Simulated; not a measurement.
# RbLiH2O2: complex band structure, part 3 of 3

Wanted: the relaxed cell of RbLiH2O2, its band edges and its decay constants. It is built by putting Rb for part of the Li in the LiHO structure of space group Aem2, with the volume rescaled by atomic radii. The parent structure comes from the Materials Project.

PBE DFT, plane waves, PAW files (the session's first sound run).

So far, gap on the k-mesh (eV): 2.99 in steps 3, 5 and 6.

The structure was built from a prototype and need not be the compound's stable phase.

## Step 7: Complex bands at another level, cutoff 1240 eV

This step: PBE DFT, plane waves, norm-conserving files; complex bands by layer matching along the plane's normal.

The complex bands at that level, over its own gap, at (0, 0) and (0.5, 0).

input.yaml reads:

```yaml
crystal:
  lattice:
    - [5.09867444, 0.0, 0.0]
    - [-0.006392489, 5.098670432, 0.0]
    - [0.893321083, -0.892201778, 5.164176956]
  atoms:
    - { symbol: Li, position: [0.5584924055, 0.5584924055, 0.5] }
    - { symbol: Rb, position: [0.9910553982, 0.9910553982, 0.5] }
    - { symbol: H, position: [0.5254749148, 0.7809489319, 0.118227946] }
    - { symbol: H, position: [0.7809489319, 0.5254749148, 0.881772054] }
    - { symbol: O, position: [0.5208419183, 0.8009004514, 0.3032900221] }
    - { symbol: O, position: [0.8009004514, 0.5208419183, 0.6967099779] }
kpoints:
  mp_grid: { grid: [6, 6, 6] }
scf:
  occupations: { method: fixed }
hamiltonian:
  xc: pbe
  pseudopotentials: { kind: nc }
output:
  eigenvalues: true
  transmission:
    leads: [[0, 0]]
    kpoints: [[0.0, 0.0], [0.5, 0.0]]
    e_range: [-1.0, 3.99]
    de: 0.1
```

Started as:

```
dft run input.yaml --threads 2 --pin off --max-ram 4096MiB --backend cpu --events-out ev --progress --plain --runs-dir out
```

Numbers of over 12 decimals in the logs are rounded to 6 here.

Output:

```text
[...]
Crystal: 6 atoms, lattice volume = 134.250 Å³
Basis set: ecut = 1240 eV, 13329 PW (Γ)
Bands: 19, of which v1, the nominal top of the filled ones, is band 13 counted from 1 (12 counted from 0)
Symmetry: 2 space group operations
[...]
k-points: 68 of 216 (time reversal used)
[...]
SCF iter   1: F=—  HF=-1896.254464 eV  |F-HF|=—  |Δ(HF+E_count)|=         —  Δρ=4.78e-2  dr2=4.66e0  ethr=3.10e-3  ⟨swp⟩=6.1  Hψ=6815  notcnv=0  defer=212
[...]
SCF iter   9: F=-1894.477570 eV  HF=-1894.477570 eV  |F-HF|=8.92e-9  |Δ(HF+E_count)|=   2.71e-7  Δρ=1.72e-6  dr2=3.97e-9  ethr=3.85e-10  ⟨swp⟩=14.5  Hψ=9419  notcnv=0
SCF 1 converged in 9 iterations: F = -1894.477570 eV  dr2 = 3.97e-9
transmission: 11 of 22 steps passed
transmission: 22 of 22 steps passed
SCF converged after 9 iterations
Free energy (F): -1894.477570 eV
[...]
Internal energy: -1894.477570 eV  (E = F + TS)
E sigma→0 (E₀):  -1894.477570 eV
Fermi energy:    -0.922456 eV
[...]
--- Band table (eV; the first three rows and the last of 68) ---
  k-point 0: bands = [... 9 lower, -1.3946, -1.3009, -1.1429, -0.9225, 2.0673, 5.9159, 5.9925, 7.1436, ... 2 higher]
  k-point 1: bands = [... 9 lower, -1.4350, -1.2611, -1.1127, -0.9355, 2.3000, 5.4715, 6.4244, 7.0986, ... 2 higher]
  k-point 2: bands = [... 9 lower, -1.4868, -1.1890, -1.0603, -0.9746, 2.9296, 4.7925, 6.8360, 7.0894, ... 2 higher]
  k-point 67: bands = [... 9 lower, -1.4318, -1.2712, -1.2074, -1.0966, 5.0582, 5.1356, 5.6957, 6.0019, ... 2 higher]
--- Transmission ---
  basis      : 673 plane waves across, 11 finite elements along
  points     : 2, as listed
[...]
channels       : 0.000000e0 a spin
[...]
slowest decay  : 0.4689 /Å at (0.0000, 0.0000)
```

Wall time 11 min (2 threads of Arm Neoverse V2, shared host); peak memory 3.3 GiB.

Numbers from this step:

| Quantity | Value |
| --- | --- |
| level to which the leads are filled | 1.495 eV from the Fermi level |
| decay constant at the filling level, zone centre | 0.4689 Å⁻¹ |
| decay constant at the filling level, slowest listed point | 0.4689 Å⁻¹ |

K parallel (0, 0); values up to 1.5 1/Å, a degenerate pair printed once or twice; energies at which all values exceed this have no row. Table of Im kz of the slowest decaying states by energy, zero at the highest filled level on the SCF mesh:

```tsv
energy (eV)	decay 1 (Å⁻¹)	decay 2 (Å⁻¹)	decay 3 (Å⁻¹)	decay 4 (Å⁻¹)
-1.0000	0.740	0.779	0.832	1.13
-0.8000	0.588	0.663	0.752	1.13
-0.5000	0.461	0.698	1.13	1.22
-0.3000	0.256	0.664	1.13	1.22
0.0000	0.0166	0.392	0.588	1.12
0.2000	0.571	0.571	0.614	1.11
0.5000	0.567	0.708	0.732	1.10
0.7000	0.553	0.771	0.782	1.08
1.0000	0.526	0.835	0.852	1.06
1.2000	0.505	0.861	0.913	1.02
1.5000	0.469	0.890	0.976	1.01
1.7000	0.441	0.904	0.982	0.994
2.0000	0.392	0.917	0.967	0.990
2.2000	0.354	0.921	0.949	0.995
2.5000	0.283	0.922	0.923	1.00
2.7000	0.220	0.905	0.919	1.01
3.0000	0.879	0.912	1.02	1.25
3.2000	0.862	0.906	1.03	1.23
3.5000	0.836	0.895	1.03	1.21
3.7000	0.818	0.886	1.04	1.20
```

K parallel (0.5, 0); values up to 1.5 1/Å, a degenerate pair printed once or twice; energies at which all values exceed this have no row. The Im kz of the slowest decaying states by energy, zero at the highest filled level on the SCF mesh:

```tsv
energy (eV)	decay 1 (Å⁻¹)	decay 2 (Å⁻¹)	decay 3 (Å⁻¹)	decay 4 (Å⁻¹)
-1.00	0.578	0.694	0.915	1.04
-0.80	0.523	0.616	0.751	1.04
-0.60	0.406	0.429	1.04	1.15
-0.40	0.211	0.414	1.04	1.15
-0.20	0.189	0.609	1.04	1.14
0.00	0.370	0.724	1.03	1.13
0.20	0.597	0.757	1.03	1.12
0.40	0.727	0.745	1.07	1.14
0.60	0.769	0.815	0.999	1.13
0.80	0.831	0.854	0.956	1.12
1.00	0.877	0.902	0.923	1.10
1.20	0.893	0.895	1.00	1.04
1.40	0.868	0.907	1.04	1.23
1.50	0.855	0.913	1.05	1.23
1.70	0.829	0.927	1.06	1.23
1.90	0.802	0.941	1.07	1.22
2.10	0.774	0.956	1.08	1.22
2.30	0.746	0.971	1.09	1.21
2.50	0.717	0.987	1.09	1.18
2.70	0.687	0.999	1.10	1.13
2.90	0.656	1.01	1.09	1.10
3.10	0.622	1.01	1.05	1.11
3.30	0.586	1.00	1.02	1.12
3.50	0.547	0.984	0.997	1.14
3.70	0.504	0.954	0.988	1.16
3.90	0.455	0.926	0.929	1.02
```

At the listed wavevectors the last open channel is at -0.10 eV and the next at +3.00 eV on the grid. At +1.50 eV, the grid energy nearest the filling level (the middle of the gap on the SCF mesh), the slowest state at the listed wavevectors decays with κ = 0.469 Å⁻¹, its amplitude falling by e over 2.1 Å; the first such run, plane (001), gave 0.469 Å⁻¹.

## Step 8: The same cell, other settings: accuracy = "high"

This step: PBE DFT, plane waves, PAW files; complex bands by layer matching along the plane's normal; changed: accuracy = "high".

This run repeats an earlier one, its twin (the complex run, plane (001)), with one setting changed (accuracy; files written aside). It is meant to test how the run responds. Where the input is shown as a difference, that is against the step before, not the twin.

input.yaml, as its differences from that of step 7:

```diff
@@ -18,3 +18,2 @@
   xc: pbe
-  pseudopotentials: { kind: nc }
 output:
@@ -26 +25,2 @@
     de: 0.1
+accuracy: high
```

Output:

```text
[...]
Crystal: 6 atoms, lattice volume = 134.250 Å³
Basis set: ecut = 420 eV, 2613 PW (Γ)
Bands: 19, of which v1, the nominal top of the filled ones, is band 13 counted from 1 (12 counted from 0)
Symmetry: 2 space group operations
[...]
k-points: 68 of 216 (time reversal used)
[...]
SCF iter   1: F=—  HF=-4641.427297 eV  |F-HF|=—  |Δ(HF+E_count)|=         —  Δρ=1.74e-3  dr2=4.45e-3  ethr=1.77e-3  ⟨swp⟩=4.9  Hψ=6092  notcnv=0  defer=266
[...]
SCF iter   6: F=-4641.427262 eV  HF=-4641.427262 eV  |F-HF|=4.53e-8  |Δ(HF+E_count)|=   1.39e-6  Δρ=5.07e-6  dr2=3.91e-8  ethr=3.85e-10  ⟨swp⟩=8.7  Hψ=7569  notcnv=0
SCF 1 converged in 6 iterations: F = -4641.427262 eV  dr2 = 3.91e-8
[...]
transmission: 9 of 18 steps passed
transmission: 18 of 18 steps passed
SCF converged after 6 iterations
Free energy (F): -4641.427262 eV
[...]
Internal energy: -4641.427262 eV  (E = F + TS)
E sigma→0 (E₀):  -4641.427262 eV
Fermi energy:    -0.932750 eV
[...]
--- Band table (eV; the first three rows and the last of 68) ---
  k-point 0: bands = [... 9 lower, -1.4052, -1.3103, -1.1523, -0.9327, 2.0610, 5.9107, 5.9818, 7.1335, ... 2 higher]
  k-point 1: bands = [... 9 lower, -1.4453, -1.2708, -1.1221, -0.9457, 2.2937, 5.4626, 6.4172, 7.0904, ... 2 higher]
  k-point 2: bands = [... 9 lower, -1.4970, -1.1988, -1.0698, -0.9847, 2.9239, 4.7823, 6.8299, 7.0836, ... 2 higher]
  k-point 67: bands = [... 9 lower, -1.4417, -1.2810, -1.2176, -1.1062, 5.0504, 5.1271, 5.6867, 5.9969, ... 2 higher]
--- Transmission ---
  basis      : 225 plane waves across, 9 finite elements along
  points     : 2, as listed
[...]
channels       : 0.000000e0 a spin
[...]
slowest decay  : 0.4695 /Å at (0.0000, 0.0000)
```

The job ended after 37 s (2 threads; peak memory 0.63 GiB).

Numbers from this step:

```
free energy                                               : -4641.4273 eV
Fermi energy                                              : -0.9327 eV
gap on the k-mesh                                         : 2.994 eV
level to which the leads are filled                       : 1.497 eV from the Fermi level
decay constant at the filling level, zone centre          : 0.4695 Å⁻¹
decay constant at the filling level, slowest listed point : 0.4695 Å⁻¹
```

K parallel (0, 0); values up to 1.5 1/Å, a degenerate pair printed once or twice; energies at which all values exceed this have no row. Im kz of the slowest decaying states against energy, zero at the highest filled level on the SCF mesh:

```tsv
energy (eV)	decay 1 (Å⁻¹)	decay 2 (Å⁻¹)	decay 3 (Å⁻¹)	decay 4 (Å⁻¹)
-1.0000	0.740	0.779	0.832	1.13
-0.8000	0.588	0.663	0.752	1.13
-0.5000	0.460	0.698	1.13	1.22
-0.3000	0.257	0.664	1.13	1.22
0.0000	0.0497	0.391	0.587	1.12
0.2000	0.571	0.572	0.614	1.11
0.5000	0.568	0.708	0.732	1.10
0.7000	0.554	0.771	0.782	1.08
1.0000	0.527	0.835	0.852	1.06
1.2000	0.506	0.861	0.913	1.02
1.5000	0.470	0.89	0.976	1.01
1.7000	0.442	0.904	0.982	0.994
2.0000	0.393	0.917	0.967	0.990
2.2000	0.355	0.922	0.949	0.995
2.5000	0.284	0.923	0.923	1.00
2.7000	0.221	0.905	0.920	1.01
3.0000	0.880	0.912	1.02	1.25
3.2000	0.862	0.906	1.03	1.23
3.5000	0.836	0.895	1.03	1.21
3.7000	0.818	0.886	1.04	1.20
```

K parallel (0.5, 0); values up to 1.5 1/Å, a degenerate pair printed once or twice; energies at which all values exceed this have no row. The Im kz of the slowest decaying states by energy, zero at the highest filled level on the SCF mesh:

```tsv
energy (eV)	decay 1 (Å⁻¹)	decay 2 (Å⁻¹)	decay 3 (Å⁻¹)	decay 4 (Å⁻¹)
-1.0000	0.578	0.694	0.914	1.04
-0.8000	0.523	0.616	0.749	1.04
-0.5000	0.344	0.426	1.04	1.15
-0.3000	0.114	0.465	1.04	1.15
0.0000	0.371	0.725	1.03	1.13
0.2000	0.597	0.758	1.04	1.12
0.5000	0.744	0.786	1.03	1.14
0.7000	0.800	0.837	0.975	1.13
1.0000	0.877	0.902	0.923	1.10
1.2000	0.893	0.895	0.998	1.04
1.5000	0.855	0.913	1.05	1.23
1.7000	0.829	0.927	1.06	1.23
2.0000	0.788	0.948	1.08	1.22
2.2000	0.761	0.964	1.08	1.22
2.5000	0.717	0.987	1.09	1.18
2.7000	0.687	1.00	1.10	1.13
3.0000	0.639	1.01	1.07	1.11
3.2000	0.605	1.01	1.03	1.12
3.5000	0.548	0.984	0.998	1.14
3.7000	0.505	0.954	0.988	1.16
```

The least decay constant is 0.469 Å⁻¹ against 0.469 Å⁻¹ in the twin: no change within 1 %.

## Step 9: What came out

* band gap: 2.99 eV
* least decay constant at mid-gap, normal to (001): 0.469 Å⁻¹
* least decay constant at mid-gap, normal to (100): 0.408 Å⁻¹
* least decay constant, norm-conserving files: 0.469 Å⁻¹

In words: With PBE, the slowest decay at the wavevectors tried is κ = 0.408 Å⁻¹, normal to (100). Through such a film the transmission near mid-gap falls as exp(−2κd), a factor of ten every 2.8 Å. The directions tried decay at nearly the same rate. A free electron under a barrier of half the gap would need a mass of 0.42 mₑ to decay at this rate. With norm-conserving files the gap goes from 2.99 to 2.99 eV and the decay constant, over the first 2 listed wavevectors, from 0.469 to 0.469 Å⁻¹. The compound is made up by substitution; its stability against other phases and against distortions of the cell's symmetry was not tested. A semilocal functional narrows gaps, so real decay constants are likely larger.

[Logs are printed without paths, hosts, clocks, repeated set-up lines and the standing remarks that a program may print on its own settings, such as how far it seeks lower states.]

[Hosts, paths, dates, database ids (printed as entryN), source tags and the programs' standing remarks are cut or masked in the printed files.]

[New means built here by substitution; the compound itself may be known and measured.]
